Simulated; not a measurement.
**1 ML Fe on Mo(001), 3 substrate layers: which magnetic order is lowest**

Does 1 ML Fe on Mo(001), 3 substrate layers prefer parallel or opposed moments?

Main program and level: unnamed code; PBE; plane-wave spin-polarised DFT, collinear, PAW, relaxation of atoms; PAW set soft_1.

## (1) The structure

The cell holds 4 atoms: 3 Mo and 1 Fe. Cell: a = 3.147 Å, b = 3.147 Å, c = 18.535 Å, α = 90.0°, β = 90.0°, γ = 90.0°. pseudomorphic film on a typed substrate lattice, hard-sphere layer spacings, unrelaxed, 14 A of vacuum. Vacuum lies along c.

## (2) A first, coarse relaxation

The free atoms are relaxed at fixed cell.

Contents of input.yaml:

```yaml
crystal:
  lattice:
    - [3.14683, 0.0, 0.0]
    - [0.0, 3.14683, 0.0]
    - [0.0, 0.0, 18.534941]
  atoms:
    - { symbol: Mo, position: [0.0, 0.0, 0.377665] }
    - { symbol: Mo, position: [0.5, 0.5, 0.462554] }
    - { symbol: Mo, position: [0.0, 0.0, 0.547443] }
    - { symbol: Fe, position: [0.5, 0.5, 0.622335], spin: 2.8 }
magnetization:
  spin_polarized: true
kpoints:
  mp_grid: { grid: [8, 8, 1] }
hamiltonian:
  xc: pbe
  pseudopotentials: { kind: paw, paw: { folder: soft_1 } }
scf:
  occupations: { method: fermi_dirac, width: 0.05 }
  lower_state_search: "off"
relax:
  adjacent_minimum: "off"
  f_tol: 0.05
  max_steps: 40
```

On the command line:

```console
$ dft run input.yaml --threads 4 --pin off --max-ram 8192MiB --backend cpu --events-out ev --progress --plain --runs-dir out
```

Numbers of over 12 decimals in the logs are rounded to 6 here.

Log:

```text
Engine: dft, aarch64-unknown-linux-gnu
Pseudopotentials: kind: paw
Pseudopotential: Mo, paw, valence charge 14, recommended cutoff 420 eV (normal), soft_1/Mo.paw
Pseudopotential: Fe, paw, valence charge 16, recommended cutoff 420 eV (normal), soft_1/Fe.paw
Functional definition: PBE
  parameter kappa = 0.804
  parameter beta = 0.066725
  exchange = pbe_x(kappa = kappa, mu = beta*pi^2/3)
  correlation = pbe_c(beta = beta)
Crystal: 4 atoms, lattice volume = 183.543 Å³
Basis set: ecut = 420 eV, 3629 PW (Γ), exchange–correlation on 48×48×250 points (8 copies of the dense FFT grid, shifted against one another)
Bands: 37, of which v1, the nominal top of the filled ones, is band 29 counted from 1 (28 counted from 0)
Symmetry: 8 space group operations
Space group: P4mm (ITA 99), of the structure as read, at distance tolerance 5.7e-5 Å
Magnetic group: BNS 99.163 (UNI 823), of the structure as read, at distance tolerance 5.7e-5 Å
k-points: 15 of 64
Non-local potential: Mo, projectors of the file, l = 0: 3, l = 1: 2, l = 2: 2, l = 3: 1
Non-local potential: Fe, projectors of the file, l = 0: 3, l = 1: 2, l = 2: 3, l = 3: 1
PAW form: soft (Blöchl's): semilocal exchange-correlation on the pseudo side does not see the compensation charge
PAW one-centre angular grid: Mo, 590 points (default); XC on 64 Gauss nodes
PAW one-centre angular grid: Fe, 590 points (default); XC on 64 Gauss nodes
Initial density: superposition of atomic densities (neutral atoms: chi_scale 0, normalization atom)
Starting moments: Σ|m| = 2.8 μB on 1 of 4 sites
Initial wavefunctions: pseudopotential atomic-orbital guess
Functional: x = pbe(κ = 0.804, μ = 0.219515), c = pbe(β = 0.066725)
SCF iter   1: F=—  HF=-19350.426400 eV  |F-HF|=—  |Δ(HF+E_count)|=         —  Δρ=1.15e-1 (↑4.27e-2 ↓1.15e-1)  dr2=1.52e2  dr2_m=3.35e0  M=1.485 μB ∫|m|=1.619 μB  β_m=0.30  ethr=3.10e-3  ⟨swp⟩=8.4  Hψ=5086  notcnv=0
preconditioner: auto → LDOS  [metal: Δε(μ)=0.042 eV  Ē_g=4.548 eV  σ=0.050 eV  W_gap=0.20  n_scr=40 (ndim 8)  ℏωp=14.0 eV  f_vac=0.555  D(μ)=3.42/eV (n_scr^D=10)]
spin=Collinear: LDOS preconditioning applied to the charge; magnetization (m = ρ↑ − ρ↓) channel mixes plain (no charge-response kernel on spin).
SCF iter   2: F=—  HF=-19345.470376 eV  |F-HF|=—  |Δ(HF+E_count)|=    4.96e0  Δρ=3.45e-2 (↑2.19e-2 ↓3.45e-2)  dr2=1.46e1  dr2_m=3.61e-1  M=1.468 μB ∫|m|=2.091 μB  β_m=0.30  ethr=3.10e-3  ⟨swp⟩=3.9  Hψ=2989  notcnv=0  defer=25
SCF iter   3: F=—  HF=-19344.567339 eV  |F-HF|=—  |Δ(HF+E_count)|=   9.03e-1  Δρ=1.30e-2 (↑1.23e-2 ↓1.30e-2)  dr2=1.73e0  dr2_m=7.15e-2  M=1.736 μB ∫|m|=2.692 μB  β_m=1.00  ethr=3.10e-3  ⟨swp⟩=2.3  Hψ=1827  notcnv=0  defer=21
SCF iter   4: F=—  HF=-19344.593689 eV  |F-HF|=—  |Δ(HF+E_count)|=   2.64e-2  Δρ=6.84e-3 (↑6.84e-3 ↓4.67e-3)  dr2=2.79e-1  dr2_m=1.07e-2  M=1.631 μB ∫|m|=2.927 μB  β_m=1.00  ethr=2.98e-3  ⟨swp⟩=2.2  Hψ=1495  notcnv=0  defer=14
SCF iter   5: F=—  HF=-19344.614719 eV  |F-HF|=—  |Δ(HF+E_count)|=   2.10e-2  Δρ=1.21e-2 (↑2.70e-3 ↓1.21e-2)  dr2=9.85e-1  dr2_m=7.15e-2  M=1.761 μB ∫|m|=3.281 μB  β_m=1.00  ethr=4.80e-4  ⟨swp⟩=2.2  Hψ=1786  notcnv=0  defer=12
SCF iter   6: F=—  HF=-19344.600663 eV  |F-HF|=—  |Δ(HF+E_count)|=   1.41e-2  Δρ=1.73e-3 (↑1.73e-3 ↓1.02e-3)  dr2=5.35e-2  dr2_m=9.70e-4  M=1.705 μB ∫|m|=3.316 μB  β_m=0.30  ethr=4.80e-4  ⟨swp⟩=2.0  Hψ=1380  notcnv=0  defer=12
SCF iter   7: F=—  HF=-19344.620934 eV  |F-HF|=—  |Δ(HF+E_count)|=   2.03e-2  Δρ=2.31e-3 (↑8.07e-4 ↓2.31e-3)  dr2=4.79e-2  dr2_m=1.86e-3  M=1.725 μB ∫|m|=3.384 μB  β_m=1.00  ethr=9.22e-5  ⟨swp⟩=1.9  Hψ=1443  notcnv=0  defer=11
SCF iter   8: F=—  HF=-19344.630414 eV  |F-HF|=—  |Δ(HF+E_count)|=   9.48e-3  Δρ=5.77e-4 (↑4.34e-4 ↓5.77e-4)  dr2=1.60e-3  dr2_m=2.87e-4  M=1.695 μB ∫|m|=3.425 μB  β_m=0.30  ethr=8.26e-5  ⟨swp⟩=1.1  Hψ=1131  notcnv=0  defer=11
SCF iter   9: F=—  HF=-19344.638434 eV  |F-HF|=—  |Δ(HF+E_count)|=   8.02e-3  Δρ=6.90e-4 (↑6.90e-4 ↓5.14e-4)  dr2=5.91e-3  dr2_m=3.17e-4  M=1.687 μB ∫|m|=3.437 μB  β_m=0.30  ethr=2.77e-6  ⟨swp⟩=2.4  Hψ=2022  notcnv=0  defer=11
Mixer restart at iter 9: flushing history
spin-set hold released at iteration 9 (site moments contracting): the magnetisation degrees of freedom join the quasi-Newton model from the next iteration; the mixer history was flushed
SCF iter  10: F=—  HF=-19344.642290 eV  |F-HF|=—  |Δ(HF+E_count)|=   3.86e-3  Δρ=8.52e-4 (↑8.52e-4 ↓6.93e-4)  dr2=8.24e-4  dr2_m=9.89e-4  M=1.699 μB ∫|m|=3.468 μB  β_m=0.65  ethr=2.77e-6  ⟨swp⟩=1.2  Hψ=1104  notcnv=0  defer=11
SCF iter  11: F=—  HF=-19344.647280 eV  |F-HF|=—  |Δ(HF+E_count)|=   4.99e-3  Δρ=2.20e-3 (↑9.59e-4 ↓2.20e-3)  dr2=9.33e-3  dr2_m=4.10e-3  M=1.731 μB ∫|m|=3.553 μB  β_m=0.82  ethr=1.42e-6  ⟨swp⟩=2.2  Hψ=2011  notcnv=0  defer=11
SCF iter  12: F=—  HF=-19344.648729 eV  |F-HF|=—  |Δ(HF+E_count)|=   1.45e-3  Δρ=1.05e-3 (↑1.05e-3 ↓7.91e-4)  dr2=1.35e-3  dr2_m=1.30e-3  M=1.743 μB ∫|m|=3.603 μB  β_m=0.45  ethr=1.42e-6  ⟨swp⟩=2.8  Hψ=1934  notcnv=0  defer=11
SCF iter  13: F=—  HF=-19344.649271 eV  |F-HF|=—  |Δ(HF+E_count)|=   5.42e-4  Δρ=9.24e-4 (↑2.43e-4 ↓9.24e-4)  dr2=3.60e-3  dr2_m=3.46e-4  M=1.766 μB ∫|m|=3.665 μB  β_m=0.91  ethr=1.42e-6  ⟨swp⟩=2.1  Hψ=2033  notcnv=0  defer=11
SCF iter  14: F=—  HF=-19344.649901 eV  |F-HF|=—  |Δ(HF+E_count)|=   6.30e-4  Δρ=1.86e-4 (↑1.86e-4 ↓1.49e-4)  dr2=1.09e-4  dr2_m=2.95e-5  M=1.775 μB ∫|m|=3.724 μB  β_m=0.96  ethr=1.42e-6  ⟨swp⟩=2.4  Hψ=1791  notcnv=0  defer=12
SCF iter  15: F=-19344.649929 eV  HF=-19344.649942 eV  |F-HF|=1.26e-5  |Δ(HF+E_count)|=   4.08e-5  Δρ=1.00e-4 (↑1.00e-4 ↓9.88e-5)  dr2=2.77e-5  dr2_m=1.28e-5  M=1.770 μB ∫|m|=3.731 μB  ethr=1.08e-7  ⟨swp⟩=2.6  Hψ=4391  notcnv=0
SCF 1 converged in 15 iterations: F = -19344.649929 eV  dr2 = 2.77e-5
[...]
relax step   1: F+E_penalty+E_count = -19344.64992899 eV  Δ(F+E_penalty+E_count) = +0.000e0 eV  max|allowed force component| = 1.543e0 eV/Å  Δτ_max = 0.0000 Å  (15 SCF iters, dr2 threshold 6.25e-5 eV, accepted)
[...]
relax step   2: F+E_penalty+E_count = -19344.83942550 eV  Δ(F+E_penalty+E_count) = -1.895e-1 eV  max|allowed force component| = 1.063e0 eV/Å  Δτ_max = 0.1949 Å  (9 SCF iters, dr2 threshold 1.00e-4 eV, accepted)
[...]
relax step   4: F+E_penalty+E_count = -19344.90303840 eV  Δ(F+E_penalty+E_count) = -3.331e-3 eV  max|allowed force component| = 1.825e-2 eV/Å  Δτ_max = 0.0222 Å  (9 SCF iters, dr2 threshold 2.59e-6 eV, accepted)
[...]
relax step   5: F+E_penalty+E_count = -19344.90303953 eV  Δ(F+E_penalty+E_count) = -1.128e-6 eV  max|allowed force component| = 1.791e-2 eV/Å  Δτ_max = 0.0000 Å  (5 SCF iters, accepted)
SCF converged after 5 iterations
Magnetization: 1.4075 μB (29.7037 up, 28.2963 down)
Absolute magnetization: 2.8218 μB (∫|ρ↑−ρ↓|, with the PAW one-centre terms)
Spin contamination: 0.4663 ħ² per cell (⟨S²⟩ above its minimum at these occupations)
Per-site moments (μB) at R_I (Å): [(-0.177344, 1.078358), (0.013802, 1.078358), (-0.266418, 1.043820), (1.931393, 1.043820)]
Free energy (F): -19344.903040 eV
Harris-Foulkes:  -19344.903040 eV  (|F-HF|=5.05e-8)
Internal energy: -19344.872108 eV  (E = F + TS)
E sigma→0 (E₀):  -19344.887574 eV
Entropy (-TS):   -0.030932 eV (-7.733 meV/atom)
Fermi energy:    3.784586 eV
--- Per-component energies (eV) ---
  E_band       = -1326.464311
  E_kinetic    = 1593.168950
  E_local      = -49720.417140  (includes V_loc(G=0)·N_el)
  E_nonlocal   = 740.180287
  E_hartree    = 23832.662161
  E_xc         = -634.582503
  E_vxc        = -794.742408  (∫ρ·V_xc dr)
  E_paw        = -11020.406710  (= ΣΔE_a)
  E_vpaw       = -809.981217  (= ΣTr[D̂ρ^β])
  E_aug_tail   = -0.000867  (compensation charges beyond the density's cutoff)
  E_ewald      = 15864.523715
  E_smearing   = -0.030932  (= −TS)
  E_closure    = 0.000000  (closes the sum)
  Σ components = -19344.903040   (vs F -19344.903040, Δ=0.00e0)
--- Forces (eV/Å), atoms counted from 1 ---
  atom   1  Mo    -0.00000000     0.00000000    -0.01794189
  atom   2  Mo     0.00000000     0.00000000     0.00992216
  atom   3  Mo     0.00000000     0.00000000    -0.00329965
  atom   4  Fe     0.00000000     0.00000000     0.01119957
  max |Σ_I F_I| component: 1.20e-4 eV/Å
--- Relaxed structure (5 steps of the walk, 5 accepted, 0 SCFs on fresh bases) ---
  F+E_penalty+E_count = -19344.90303953 eV   max|allowed force component| = 1.791e-2 eV/Å
  atoms:
    - { symbol: Mo, position: [0, 0.0, 0.385582] }
    - { symbol: Mo, position: [0.5, 0.5, 0.459612] }
    - { symbol: Mo, position: [0, 0.0, 0.549895] }
    - { symbol: Fe, position: [0.5, 0.5, 0.614908] }
```

Wall time 20 s (4 threads of Arm Neoverse V1, shared host); peak memory 0.48 GiB.

Step by step:

```tsv
step	energy less that of the first step (eV)	largest force component (eV/Å)
1	0.0000	1.5430
2	-0.1895	1.0631
3	-0.2498	0.2034
4	-0.2531	0.0183
5	-0.2531	0.0179
```

Forces are held to the 8 operations that the run works with; a distortion that breaks them can't arise in this run.

The atoms that moved most (Å):

```tsv
atom	dx	dy	dz	length
Mo1	0.000	0.000	0.147	0.147
Fe4	0.000	0.000	-0.138	0.138
Mo2	0.000	0.000	-0.055	0.055
Mo3	0.000	0.000	0.045	0.045
```

The relaxed structure:

```xyz
4
Lattice="3.1468 0.0000 0.0000 0.0000 3.1468 0.0000 0.0000 0.0000 18.5349" Properties=species:S:1:pos:R:3
Mo    0.0000    0.0000    7.1467
Mo    1.5734    1.5734    8.5189
Mo    0.0000    0.0000   10.1923
Fe    1.5734    1.5734   11.3973
```

The relaxation ends 63 meV an atom lower, with a largest force component of 0.018 eV/Å.

## (3) Relaxation

Starting from the last geometry, the atoms are relaxed further.

input.yaml, the sections that differ from step 2:

```yaml
crystal:
  lattice:
    - [3.14683, 0.0, 0.0]
    - [0.0, 3.14683, 0.0]
    - [0.0, 0.0, 18.534941]
  atoms:
    - { symbol: Mo, position: [0.0, 0.0, 0.3855818] }
    - { symbol: Mo, position: [0.5, 0.5, 0.45961203] }
    - { symbol: Mo, position: [0.0, 0.0, 0.54989539] }
    - { symbol: Fe, position: [0.5, 0.5, 0.61490778], spin: 2.8 }
kpoints:
  mp_grid: { grid: [12, 12, 1] }
relax:
  adjacent_minimum: "off"
  f_tol: 0.01
  max_steps: 60
# magnetization, hamiltonian, scf: as in step 2
```

Log:

```text
[...]
Crystal: 4 atoms, lattice volume = 183.543 Å³
Basis set: ecut = 420 eV, 3629 PW (Γ), exchange–correlation on 48×48×250 points (8 copies of the dense FFT grid, shifted against one another)
Bands: 37, of which v1, the nominal top of the filled ones, is band 29 counted from 1 (28 counted from 0)
Symmetry: 8 space group operations
[...]
k-points: 28 of 144
[...]
Starting moments: Σ|m| = 2.8 μB on 1 of 4 sites
[...]
SCF iter   1: F=—  HF=-19350.259967 eV  |F-HF|=—  |Δ(HF+E_count)|=         —  Δρ=1.09e-1 (↑3.94e-2 ↓1.09e-1)  dr2=1.13e2  dr2_m=3.10e0  M=1.500 μB ∫|m|=1.647 μB  β_m=0.30  ethr=3.10e-3  ⟨swp⟩=8.9  Hψ=9949  notcnv=0
[...]
SCF iter  15: F=-19344.892179 eV  HF=-19344.892179 eV  |F-HF|=3.63e-7  |Δ(HF+E_count)|=   1.43e-8  Δρ=1.32e-5 (↑1.32e-5 ↓6.40e-6)  dr2=4.27e-7  dr2_m=9.52e-8  M=1.312 μB ∫|m|=2.796 μB  ethr=4.31e-9  ⟨swp⟩=3.0  Hψ=7381  notcnv=0
SCF 1 converged in 15 iterations: F = -19344.892179 eV  dr2 = 4.27e-7
[...]
relax step   1: F+E_penalty+E_count = -19344.89217858 eV  Δ(F+E_penalty+E_count) = +0.000e0 eV  max|allowed force component| = 8.437e-2 eV/Å  Δτ_max = 0.0000 Å  (15 SCF iters, dr2 threshold 2.50e-6 eV, accepted)
[...]
relax step   2: F+E_penalty+E_count = -19344.89273792 eV  Δ(F+E_penalty+E_count) = -5.593e-4 eV  max|allowed force component| = 3.915e-2 eV/Å  Δτ_max = 0.0054 Å  (9 SCF iters, dr2 threshold 4.45e-7 eV, accepted)
[...]
relax step   4: F+E_penalty+E_count = -19344.89292337 eV  Δ(F+E_penalty+E_count) = -2.543e-5 eV  max|allowed force component| = 9.114e-3 eV/Å  Δτ_max = 0.0028 Å  (9 SCF iters, accepted)
SCF converged after 9 iterations
Magnetization: 1.2693 μB (29.6346 up, 28.3654 down)
Absolute magnetization: 2.6687 μB (∫|ρ↑−ρ↓|, with the PAW one-centre terms)
[...]
Per-site moments (μB) at R_I (Å): [(-0.172324, 1.077500), (0.00301722, 1.077500), (-0.261771, 1.040193), (1.803443, 1.040193)]
Free energy (F): -19344.892923 eV
[...]
Internal energy: -19344.862102 eV  (E = F + TS)
E sigma→0 (E₀):  -19344.877513 eV
Entropy (-TS):   -0.030822 eV (-7.705 meV/atom)
Fermi energy:    3.764141 eV
[...]
--- Forces (eV/Å), atoms counted from 1 ---
  atom   1  Mo     0.00000000     0.00000000     0.00907473
  atom   2  Mo     0.00000000     0.00000000    -0.00101547
  atom   3  Mo    -0.00000000     0.00000000    -0.00724016
  atom   4  Fe    -0.00000000     0.00000000    -0.00097608
  max |Σ_I F_I| component: 1.57e-4 eV/Å
--- Relaxed structure (4 steps of the walk, 4 accepted, 0 SCFs on fresh bases) ---
  F+E_penalty+E_count = -19344.89292337 eV   max|allowed force component| = 9.114e-3 eV/Å
  atoms:
    - { symbol: Mo, position: [0, 0.0, 0.385729] }
    - { symbol: Mo, position: [0.5, 0.5, 0.459545] }
    - { symbol: Mo, position: [0, 0.0, 0.550357] }
    - { symbol: Fe, position: [0.5, 0.5, 0.614367] }
```

Run time: 34 s. Hardware: 4 threads; peak memory 0.58 GiB; 2.2 min of CPU time.

The steps of the relaxation:

```tsv
step	energy less that of the first step (eV)	largest force component (eV/Å)
1	0.0000	0.0844
2	-0.0006	0.0392
3	-0.0007	0.0136
4	-0.0007	0.0091
```

The run keeps the 8 symmetry operations that it works with, so distortions that break them were not tested.

The atoms that moved most (Å):

```tsv
atom	dx	dy	dz	length
Fe4	0.000	0.000	-0.010	0.010
Mo3	0.000	0.000	0.009	0.009
```

From the first step to the last the energy fell by 0.001 eV, and the largest move was 0.010 Å (Fe4).

## (4) Order 1, typed as ferro +

The first start has every moment pointing the same way.

input.yaml, the sections that differ from step 3:

```yaml
crystal:
  lattice:
    - [3.14683, 0.0, 0.0]
    - [0.0, 3.14683, 0.0]
    - [0.0, 0.0, 18.534941]
  atoms:
    - { symbol: Mo, position: [0.0, 0.0, 0.38572891] }
    - { symbol: Mo, position: [0.5, 0.5, 0.4595449] }
    - { symbol: Mo, position: [0.0, 0.0, 0.55035655] }
    - { symbol: Fe, position: [0.5, 0.5, 0.61436664], spin: 2.8 }
scf:
  occupations: { method: fermi_dirac, width: 0.05 }
checkpoint:
  write: ground.run
  compress: false
  write_wavefunctions: false
  write_every: 100000
# magnetization, kpoints, hamiltonian: as in step 3
# relax: removed
```

Log:

```text
[...]
Crystal: 4 atoms, lattice volume = 183.543 Å³
Basis set: ecut = 420 eV, 3629 PW (Γ)
Bands: 37, of which v1, the nominal top of the filled ones, is band 29 counted from 1 (28 counted from 0)
Symmetry: 8 space group operations
[...]
k-points: 28 of 144
[...]
Starting moments: Σ|m| = 2.8 μB on 1 of 4 sites
[...]
SCF iter   1: F=—  HF=-19346.971055 eV  |F-HF|=—  |Δ(HF+E_count)|=         —  Δρ=3.16e-2 (↑2.94e-2 ↓3.16e-2)  dr2=2.10e1  dr2_m=1.06e-1  M=2.276 μB ∫|m|=2.787 μB  β_m=0.30  ethr=3.10e-3  ⟨swp⟩=8.9  Hψ=9981  notcnv=0
[...]
SCF iter  15: F=-19344.892931 eV  HF=-19344.892931 eV  |F-HF|=2.76e-8  |Δ(HF+E_count)|=   1.59e-9  Δρ=1.82e-6 (↑1.74e-6 ↓1.82e-6)  dr2=2.78e-8  dr2_m=2.34e-10  M=1.269 μB ∫|m|=2.664 μB  ethr=1.75e-11  ⟨swp⟩=1.1  Hψ=6074  notcnv=0
SCF 1 converged in 15 iterations: F = -19344.892931 eV  dr2 = 2.78e-8
[...]
SCF converged after 15 iterations
Magnetization: 1.2692 μB (29.6346 up, 28.3654 down)
Absolute magnetization: 2.6691 μB (∫|ρ↑−ρ↓|, with the PAW one-centre terms)
[...]
Per-site moments (μB) at R_I (Å): [(-0.172474, 1.077500), (0.0030852, 1.077500), (-0.261793, 1.040193), (1.803564, 1.040193)]
Free energy (F): -19344.892931 eV
[...]
Internal energy: -19344.862107 eV  (E = F + TS)
E sigma→0 (E₀):  -19344.877519 eV
Entropy (-TS):   -0.030824 eV (-7.706 meV/atom)
Fermi energy:    3.764184 eV
[...]
```

Elapsed: 14 s, on 4 threads; peak memory 0.6 GiB.

Site moment by atom:

```tsv
atom	site moment (μB)
Mo1	-0.17
Mo2	0.00
Mo3	-0.26
Fe4	1.80
```

The run ends ferromagnetic, with moments up to 1.80 μB.

(Continued in part 2 of 2.)

[Logs and program files are shortened in this print: banners, set-up blocks, solver, clock and traceback lines can be left out without a mark of their own.]

[Logs are printed without paths, hosts, clocks, repeated set-up lines and the standing remarks that a program may print on its own settings, such as how far it seeks lower states.]

[Hosts, paths, dates, database ids (printed as entryN), source tags and the programs' standing remarks are cut or masked in the printed files.]

[Where a cell is said to come from a database of computed structures, the database is the Materials Project.]
